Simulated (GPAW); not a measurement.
**N/Co(0001): work function by functional and basis**

The cell holds 5 atoms: 4 Co and 1 N. Its edges and angles: a = 2.510 Å, b = 2.510 Å, c = 25.441 Å, α = 90.0°, β = 90.0°, γ = 60.0°. Vacuum lies along c.

| Property | Result |
| --- | --- |
| method | GPAW, PAW setups; slab in vacuum (and 2 further levels or steps) |
| program | GPAW 26.7.0 |
| settings of one run | mode pw, cutoff 500 eV, PBE, k mesh (14, 14), fermi-dirac smearing, smearing width 0.1 eV, nbands 160, dipole on, probe 6.8 Å, collinear spin, starting moments 1.7 1.7 1.7 1.7 0 μB |
| cost | 10 runs, 3.8 h in all on 1 thread of Arm Neoverse N1, shared host (the runs of this entry) |
| notes | One magnetic start was tried; another order may lie lower. The in-plane lattice was kept as typed, which isn’t the functional’s own and leaves some strain; spin-orbit coupling and temperature are left out. |
| work function, upper and lower face | 6.943 and 4.969 eV |
| dipole along the normal | -0.0595 e Å |

With plane waves and PBE the work function is 6.94 eV on the upper face and 4.97 eV on the lower. The two faces differ by 2.0 eV, the step that the slab's dipole makes (e p/(ε0 A) gives 2.0 eV), so the dipole layer is needed.

[Hosts, paths, dates, database ids (printed as entryN), source tags and the programs' standing remarks are cut or masked in the printed files.]
